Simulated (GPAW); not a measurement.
Records of electronic-structure calculations.

Conductance along a series: a B chain with one atom pushed aside at constant bond length. The cell holds 13 atoms: 13 B. Its edges and angles: a = 9.000 Å, b = 9.000 Å, c = 20.091 Å, α = 90.0°, β = 90.0°, γ = 90.0°. Regions: left lead, 6 atoms (6 B); channel, 1 atom (1 B); right lead, 6 atoms (6 B). Vacuum lies along a and b. The structure is stacked along c, and the current runs across the ab planes. The calculation used GPAW LCAO, PAW setups; Landauer transmission from Green's functions with principal layers (ASE), zero bias in GPAW 26.7.0, with offset 0.3 Å, DZP basis, PBE, grid spacing 0.2 Å, smearing width 0.1 eV, energies (-3, 3, 0.075) eV, broadening 0.0001 eV, 18 k-points along the leads, period 6.2 Å, temperature 300 K, bias (0.1, 0.2, 0.5, 1, 1.5, 2) V in one of its runs. The conductance, first and last member is 1.99 and 1.23 G₀ and the largest and smallest are 1.99 and 1.23 G₀. It took 5 runs, 2.3 min in all on 1 thread of Arm Neoverse V2, shared host (the runs of this entry). As the sideways shift goes from 0.3 to 1.2 Å, the conductance goes from 1.99 to 1.23 G₀. The conductance falls at every step of the series. The geometry was built from estimated bond lengths and not relaxed, so the numbers describe this model structure. The run had no spin polarisation, so a magnetic state, which chains and small molecules with open shells often have, wasn't tested. The currents use the zero-bias T(E) throughout, which holds only while the bias is small against the distance to the nearest feature.

[Hosts, paths, dates, database ids (printed as entryN), source tags and the programs' standing remarks are cut or masked in the printed files.]
